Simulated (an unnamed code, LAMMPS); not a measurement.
# Glassy 64SiO2-25B2O3-6MgO-6Na2O (mol %) (124 atoms): a short ab initio trajectory, part 2 of 3

Aim: follow glassy 64SiO2-25B2O3-6MgO-6Na2O (mol %) (124 atoms) for a short time with forces from DFT, then look at structure and electrons in the last frame.

unnamed code; Kohn-Sham DFT, LDA, PAW (set soft_2), plane waves.

The cell: 23 Si, 18 B, 2 Mg, 4 Na and 77 O. The quench rate of 50 K/ps far exceeds what a furnace or splat quench reaches. The network of bonds at the start is that of the classical potential that made the cell. The Brillouin zone is sampled at Γ only, in a cell whose shortest periodic width is 12 Å.

So far. Step 3 (Single point at the start): The r.m.s. force component of 0.72 eV/Å sets the starting point.

**4. Dynamics at 300 K**

A Langevin thermostat couples each atom to a heat bath, at the price of damped dynamics. The time step is 1.0 fs.

Contents of input.yaml:

```yaml
crystal:
  lattice:
    - [11.6129, 0.0, 0.0]
    - [0.0, 11.6129, 0.0]
    - [0.0, 0.0, 11.6129]
  atoms:
    [... the 124 atom lines of step 3 ...]
kpoints:
  mp_grid: { grid: [1, 1, 1] }
hamiltonian:
  xc: lda
scf:
  occupations: { method: fixed }
output:
  forces: true
md:
  timestep: 1.0
  n_steps: 180
  ensemble: nvt_langevin
  temperature: 300
  initial_velocities: maxwell_boltzmann
  seed: 3562
```

Launch:

```bash
$ dft run input.yaml --threads 4 --pin off --max-ram 8192MiB --backend cpu --events-out ev --progress --plain --runs-dir out
```

Output:

```text
Warning: md: disabling space-group detection — thermal motion breaks the input geometry's symmetry, so no spatial operation reduces the k-mesh or symmetrises the density; time reversal is kept, so that k and −k are solved as one point where they differ and the mesh holds both, and exact exchange and, on two spinor components, a DFT+U term hold to it where the run has them: [...]
[...]
Crystal: 124 atoms, lattice volume = 1566.109 Å³
Basis set: ecut = 420 eV, 30647 PW (Γ)
Bands: 456, of which v1, the nominal top of the filled ones, is band 332 counted from 1 (331 counted from 0)
Symmetry: 1 space group operations
k-points: 1
[...]
SCF iter   1: F=—  HF=-69239.989021 eV  |F-HF|=—  |Δ(HF+E_count)|=         —  Δρ=1.36e-2  dr2=2.65e0  ethr=1.77e-3  ⟨swp⟩=5.0  Hψ=1563  notcnv=0  defer=122
[...]
SCF iter  11: F=-69239.182642 eV  HF=-69239.182642 eV  |F-HF|=5.21e-9  |Δ(HF+E_count)|=   1.43e-8  Δρ=7.20e-7  dr2=1.07e-8  ethr=1.51e-11  ⟨swp⟩=5.0  Hψ=1337  notcnv=0
SCF 1 converged in 11 iterations: F = -69239.182642 eV  dr2 = 1.07e-8
[...]
md step     0: t =     0.00 fs  T =   297.6 K  F+E_penalty+E_count = -69239.18264177 eV  E_kin = 4.769694 eV  (11 SCF iters)
[... from here on, the SCF cycles and remarks between the steps are left out ...]
md step     1: t =     1.00 fs  T =   297.3 K  F+E_penalty+E_count = -69239.20909080 eV  E_kin = 4.765220 eV  (9 SCF iters)
md step     2: t =     2.00 fs  T =   296.0 K  F+E_penalty+E_count = -69239.22608022 eV  E_kin = 4.743824 eV  (9 SCF iters)
md step     3: t =     3.00 fs  T =   291.9 K  F+E_penalty+E_count = -69239.23660643 eV  E_kin = 4.679023 eV  (9 SCF iters)
md step     4: t =     4.00 fs  T =   288.9 K  F+E_penalty+E_count = -69239.22863387 eV  E_kin = 4.630790 eV  (8 SCF iters)
md step     5: t =     5.00 fs  T =   290.9 K  F+E_penalty+E_count = -69239.19467662 eV  E_kin = 4.663213 eV  (6 SCF iters)
md step     6: t =     6.00 fs  T =   290.4 K  F+E_penalty+E_count = -69239.14077647 eV  E_kin = 4.654774 eV  (6 SCF iters)
md step     7: t =     7.00 fs  T =   286.9 K  F+E_penalty+E_count = -69239.07019015 eV  E_kin = 4.597917 eV  (6 SCF iters)
md step     8: t =     8.00 fs  T =   282.4 K  F+E_penalty+E_count = -69238.98103455 eV  E_kin = 4.526601 eV  (6 SCF iters)
md step     9: t =     9.00 fs  T =   279.5 K  F+E_penalty+E_count = -69238.90554232 eV  E_kin = 4.479120 eV  (7 SCF iters)
md step    10: t =    10.00 fs  T =   280.0 K  F+E_penalty+E_count = -69238.86793692 eV  E_kin = 4.487266 eV  (9 SCF iters)
md step    11: t =    11.00 fs  T =   283.0 K  F+E_penalty+E_count = -69238.86496752 eV  E_kin = 4.535986 eV  (6 SCF iters)
md step    12: t =    12.00 fs  T =   289.6 K  F+E_penalty+E_count = -69238.88396192 eV  E_kin = 4.641516 eV  (7 SCF iters)
md step    13: t =    13.00 fs  T =   292.8 K  F+E_penalty+E_count = -69238.90275012 eV  E_kin = 4.693121 eV  (6 SCF iters)
md step    14: t =    14.00 fs  T =   287.4 K  F+E_penalty+E_count = -69238.89502480 eV  E_kin = 4.607107 eV  (6 SCF iters)
md step    15: t =    15.00 fs  T =   283.2 K  F+E_penalty+E_count = -69238.87015718 eV  E_kin = 4.539986 eV  (6 SCF iters)
md step    16: t =    16.00 fs  T =   280.2 K  F+E_penalty+E_count = -69238.84556450 eV  E_kin = 4.491818 eV  (6 SCF iters)
md step    17: t =    17.00 fs  T =   283.0 K  F+E_penalty+E_count = -69238.81669127 eV  E_kin = 4.536288 eV  (6 SCF iters)
md step    18: t =    18.00 fs  T =   275.2 K  F+E_penalty+E_count = -69238.79275117 eV  E_kin = 4.410904 eV  (6 SCF iters)
md step    19: t =    19.00 fs  T =   268.7 K  F+E_penalty+E_count = -69238.77571302 eV  E_kin = 4.306877 eV  (6 SCF iters)
md step    20: t =    20.00 fs  T =   270.8 K  F+E_penalty+E_count = -69238.75314911 eV  E_kin = 4.339945 eV  (9 SCF iters)
md step    21: t =    21.00 fs  T =   274.8 K  F+E_penalty+E_count = -69238.71084476 eV  E_kin = 4.404687 eV  (6 SCF iters)
md step    22: t =    22.00 fs  T =   272.5 K  F+E_penalty+E_count = -69238.64544753 eV  E_kin = 4.367145 eV  (6 SCF iters)
md step    23: t =    23.00 fs  T =   273.5 K  F+E_penalty+E_count = -69238.57048154 eV  E_kin = 4.383399 eV  (6 SCF iters)
[...]
md step   173: t =   173.00 fs  T =   350.8 K  F+E_penalty+E_count = -69241.18293583 eV  E_kin = 5.623160 eV  (6 SCF iters)
md step   174: t =   174.00 fs  T =   345.7 K  F+E_penalty+E_count = -69241.23907978 eV  E_kin = 5.541508 eV  (6 SCF iters)
md step   175: t =   175.00 fs  T =   354.7 K  F+E_penalty+E_count = -69241.28120344 eV  E_kin = 5.684797 eV  (6 SCF iters)
md step   176: t =   176.00 fs  T =   343.2 K  F+E_penalty+E_count = -69241.30183904 eV  E_kin = 5.501670 eV  (7 SCF iters)
md step   177: t =   177.00 fs  T =   345.6 K  F+E_penalty+E_count = -69241.30657994 eV  E_kin = 5.538953 eV  (6 SCF iters)
md step   178: t =   178.00 fs  T =   345.5 K  F+E_penalty+E_count = -69241.30412115 eV  E_kin = 5.538105 eV  (6 SCF iters)
md step   179: t =   179.00 fs  T =   334.5 K  F+E_penalty+E_count = -69241.29407317 eV  E_kin = 5.361181 eV  (6 SCF iters)
md step   180: t =   180.00 fs  T =   340.1 K  F+E_penalty+E_count = -69241.28340356 eV  E_kin = 5.450739 eV  (9 SCF iters)
SCF converged after 9 iterations
Free energy (F): -69241.283404 eV
[...]
Internal energy: -69241.283404 eV  (E = F + TS)
E sigma→0 (E₀):  -69241.283404 eV
Fermi energy:    2.794945 eV
[...]
--- Forces (eV/Å), atoms counted from 1 ---
  atom   1  Si     1.99261014     0.34879946     0.22813396
  atom   2  Si     0.39003910     0.46691895     1.09543848
  atom   3  Si    -1.85923116     2.98953300    -2.72152519
  atom   4  Si     1.42100005     1.40080833    -1.24222067
  atom   5  Si    -2.52084067     0.87046965     1.43376045
  atom   6  Si    -0.95165919     0.38649406    -0.08434450
  atom   7  Si    -1.38241156    -1.19210864     1.10389554
  atom   8  Si    -0.44129756    -0.04297577     2.89692717
  atom   9  Si    -0.34186615    -1.73405940    -0.52190989
  atom  10  Si     0.98839185    -0.54901267    -1.32798316
  atom  11  Si    -0.03878433    -1.01222535    -0.57929311
  atom  12  Si     1.25530119     0.00951104     0.46605753
  atom  13  Si     0.47164868    -1.61637705    -1.66866243
  atom  14  Si    -0.83486517     0.15709838     0.98352001
[...]
atom 123  O      0.53444479     0.68288528    -0.61754165
  atom 124  O     -0.38742183    -1.89249286     0.96855212
  max |Σ_I F_I| component: 1.23e-4 eV/Å
--- MD trajectory: 180 steps, t = 0.0 → 180.0 fs ---
  final state: T = 340.1 K   F+E_penalty+E_count = -69241.28340356 eV   E_kin = 5.450739 eV
```

Elapsed: 38 min, on 4 threads of Arm Neoverse V2, shared host; peak memory 2.1 GiB.

The program notes that it switched symmetry off.

Rows from the run:

```tsv
time (fs)	T (K)	potential (meV/atom)
0.0	298	0.0
12.0	290	2.4
24.0	270	5.4
36.0	363	-6.5
48.0	404	-8.9
60.0	381	-6.1
72.0	398	-9.2
84.0	350	-8.3
96.0	345	-8.5
108.0	320	-8.4
120.0	356	-12.0
132.0	326	-11.5
144.0	366	-14.7
156.0	347	-13.5
168.0	341	-14.2
180.0	340	-16.9
```

Mean square displacement from the first frame to the last: Si 0.067 Å², B 0.17 Å², Mg 0.11 Å², Na 0.71 Å², O 0.17 Å².

Mean square displacement against time lag:

```tsv
time lag (fs)	B (Å²)	Mg (Å²)	Na (Å²)	O (Å²)	Si (Å²)
1.0	9.6e-5	4.4e-5	6.7e-5	5.1e-5	2.6e-5
4.0	0.00148	7.0e-4	0.00108	8.0e-4	4.0e-4
8.0	0.00526	0.00272	0.00434	0.00302	0.00151
15.0	0.0132	0.00893	0.0153	0.00914	0.00445
19.0	0.0169	0.0137	0.0244	0.0133	0.00630
23.0	0.0198	0.0191	0.0356	0.0178	0.00808
26.0	0.0217	0.0234	0.0453	0.0213	0.00933
30.0	0.0240	0.0294	0.0598	0.0261	0.0109
38.0	0.0275	0.0422	0.0934	0.0362	0.0140
41.0	0.0286	0.0471	0.107	0.0400	0.0152
45.0	0.0304	0.0538	0.127	0.0451	0.0169
49.0	0.0329	0.0606	0.147	0.0500	0.0185
52.0	0.0352	0.0657	0.163	0.0537	0.0198
60.0	0.0433	0.0792	0.207	0.0632	0.0232
64.0	0.0476	0.0855	0.228	0.0679	0.0249
67.0	0.0508	0.0900	0.244	0.0714	0.0261
71.0	0.0550	0.0954	0.265	0.0762	0.0278
75.0	0.0590	0.100	0.285	0.0808	0.0295
82.0	0.0654	0.107	0.318	0.0888	0.0324
86.0	0.0685	0.110	0.335	0.0933	0.0341
90.0	0.0712	0.112	0.352	0.0976	0.0358
```

Over the second half of 180 fs the temperature averages 342 K with swings of 17 K r.m.s. From first frame to last Na has the largest mean square displacement, 0.71 Å² at the end; the farthest move is 1.40 Å. The count of bonds goes from 175 in the first frame to 174 in the last, by one set of cutoffs: 8 pairs passed out of them and 7 came within. The run spans 0.18 ps, too short for its means to be equilibrium values.

**5. Local order late in the run**

The g(r) is a mean over the second half; what follows it is taken at the last frame.

Bonds before and after, by the cutoffs listed below:

```tsv
pair	bonds before	bonds after	mean before (Å)	mean after (Å)	spread before (Å)	spread after (Å)
O-Si	92	92	1.637	1.630	0.014	0.038
O-B	57	58	1.410	1.404	0.031	0.074
O-Na	14	15	2.570	2.384	0.133	0.181
O-Mg	12	9	2.141	2.038	0.165	0.131
```

Density 2.35 g/cm³, 12.63 Å³ an atom.

Mean of 14 frames. Pair distribution functions g(r), in bins of 0.2 Å:

```tsv
r (Å)	total	O-O	O-Si	O-B	O-Na	O-Mg	Si-Si
1.20	0.06	0.00	0.00	0.32	0.00	0.00	0.00
1.40	2.17	0.00	0.00	12.04	0.00	0.00	0.00
1.60	2.92	0.00	11.86	0.99	0.00	0.00	0.00
1.80	0.12	0.00	0.34	0.00	0.00	1.91	0.00
2.00	0.09	0.00	0.00	0.01	0.42	3.43	0.00
2.20	0.21	0.26	0.00	0.01	1.34	2.56	0.00
2.40	1.04	2.31	0.00	0.03	2.15	1.12	0.00
2.60	1.47	2.96	0.06	0.28	1.27	0.33	0.00
2.80	1.08	1.64	0.08	0.41	0.98	0.67	0.92
3.00	0.70	0.66	0.38	0.71	0.82	1.11	1.72
3.20	0.94	0.65	0.69	1.13	0.84	1.04	4.09
3.40	0.80	0.56	0.88	1.33	1.09	0.53	0.12
3.60	0.96	0.53	1.22	1.69	1.21	1.28	0.23
3.80	1.11	0.67	1.91	1.31	1.11	1.93	0.59
4.00	1.10	0.82	1.74	1.02	0.81	1.55	0.90
4.20	1.09	0.92	1.54	0.96	1.31	0.62	0.93
4.40	0.95	1.01	0.87	0.76	0.83	0.92	0.93
4.60	0.98	1.25	0.58	0.72	1.47	0.73	1.34
4.80	1.00	1.35	0.63	0.76	1.10	1.16	1.17
5.00	1.10	1.40	0.76	0.89	0.96	0.86	0.73
5.20	1.05	1.18	0.79	1.08	0.85	0.61	0.98
5.40	0.99	0.93	1.00	1.06	1.18	0.98	1.12
5.60	1.00	0.84	1.03	1.27	0.93	0.89	1.44
```

Bonds by pair of elements; cutoffs follow the first minimum of g(r), held within bounds set by covalent radii, and pairs that aren't listed don't count as bonded:

```tsv
pair A-B	cutoff (Å)	bonds	mean length (Å)	spread (Å)	shortest (Å)	B about A	A about B
O-Si	2.08	92	1.63	0.038	1.52	1.20	4
O-B	1.83	58	1.40	0.074	1.21	0.753	3.22
O-Na	2.73	15	2.38	0.181	2.01	0.195	3.75
O-Mg	2.58	9	2.04	0.131	1.89	0.117	4.5
```

How many atoms have how many bonded neighbours:

```tsv
element	mean	2	3	4	5
B	3.22	0	14	4	0
Mg	4.5	0	0	1	1
Na	3.75	0	1	3	0
O	2.26	60	14	3	0
Si	4	0	0	23	0
```

Bond angles, per cent of each kind in bins of 5°:

```tsv
angle (°)	O-Si-O	O-B-O	B-O-Si	Si-O-Si	O-Na-O
55–60	0.0	0.0	0.0	0.0	4.8
60–65	0.0	0.0	0.0	0.0	4.8
65–70	0.0	0.0	0.0	0.0	4.8
70–75	0.0	0.0	0.0	0.0	4.8
75–80	0.0	0.0	0.0	0.0	9.5
80–85	0.0	0.0	0.0	0.0	14.3
85–90	0.0	0.0	0.0	0.0	4.8
90–95	0.0	0.0	0.0	0.0	0.0
95–100	2.9	1.5	0.0	0.0	0.0
100–105	21.0	3.0	0.0	0.0	4.8
105–110	33.3	13.6	0.0	0.0	0.0
110–115	28.3	22.7	2.9	3.6	19.0
115–120	10.9	27.3	5.9	7.1	0.0
120–125	2.9	28.8	8.8	0.0	0.0
125–130	0.7	3.0	14.7	3.6	9.5
130–135	0.0	0.0	20.6	3.6	4.8
135–140	0.0	0.0	8.8	14.3	0.0
140–145	0.0	0.0	2.9	10.7	0.0
145–150	0.0	0.0	17.6	3.6	0.0
150–155	0.0	0.0	11.8	14.3	0.0
155–160	0.0	0.0	0.0	25.0	0.0
160–165	0.0	0.0	2.9	7.1	4.8
165–170	0.0	0.0	2.9	3.6	4.8
170–175	0.0	0.0	0.0	3.6	4.8
```

Bond angles (no mean is given where the spread exceeds 20°):

```tsv
angle	count	mean (°)	spread (°)
O-Si-O	138	109	5.6
O-B-O	66	116	6.5
B-O-Si	34	137	12.9
Si-O-Si	28	147	15.4
O-Na-O	21	-	-
```

Oxygen atoms by the number of network formers (Si, P, Ge, B, Al, As, Ga) bound to them:

```tsv
network formers bound to O	O atoms	per cent
0	0	0
1	4	5.2
2	73	94.8
```

Network units: each former by its oxygen neighbours and how many of them bridge to another former:

```tsv
former	O neighbours	bridging O	atoms
Si	4	3	2
Si	4	4	21
B	3	2	1
B	3	3	13
B	4	3	1
B	4	4	3
```

Bond length by coordination (bonds to H left out):

```tsv
element	coordination	atoms	mean bond length (Å)
B	3	14	1.37
B	4	4	1.49
Mg	4	1	1.99
Mg	5	1	2.08
Na	3	1	2.29
Na	4	3	2.41
O	2	60	1.55
O	3	14	1.8
O	4	3	2.02
```

Rings of the network by King's shortest-path rule, up to 12 atoms, one path for each pair of neighbours; H, halogens, alkali and alkaline-earth atoms are left out, and the last column divides by all other atoms, bonded or not:

```tsv
ring size (atoms)	rings	per network atom
6	2	0.017
8	2	0.017
10	6	0.051
12	7	0.059
```

Counting bonds as in the table, 78 % of B atoms have 3, 50 % of Mg atoms have 4 and as many 5, 75 % of Na atoms have 4 and 78 % of O atoms have 2 bonded neighbours. The O-Si-O angle averages 109° with a spread of 6°. 95 % of the oxygens bridge two formers (Si and B) and 5 % are non-bridging. The commonest Si unit has 4 oxygens, 4 of them shared with other formers (21 of 23 atoms). Rings of 12 atoms are the most common (41 % of those counted); sizes run from 6 to 12, where the search stops.

(Part 2 of 3 ends here.)

[Logs are printed without paths, hosts, clocks, repeated set-up lines and the standing remarks that a program may print on its own settings, such as how far it seeks lower states.]

[Hosts, paths, dates, database ids (printed as entryN), source tags and the programs' standing remarks are cut or masked in the printed files.]
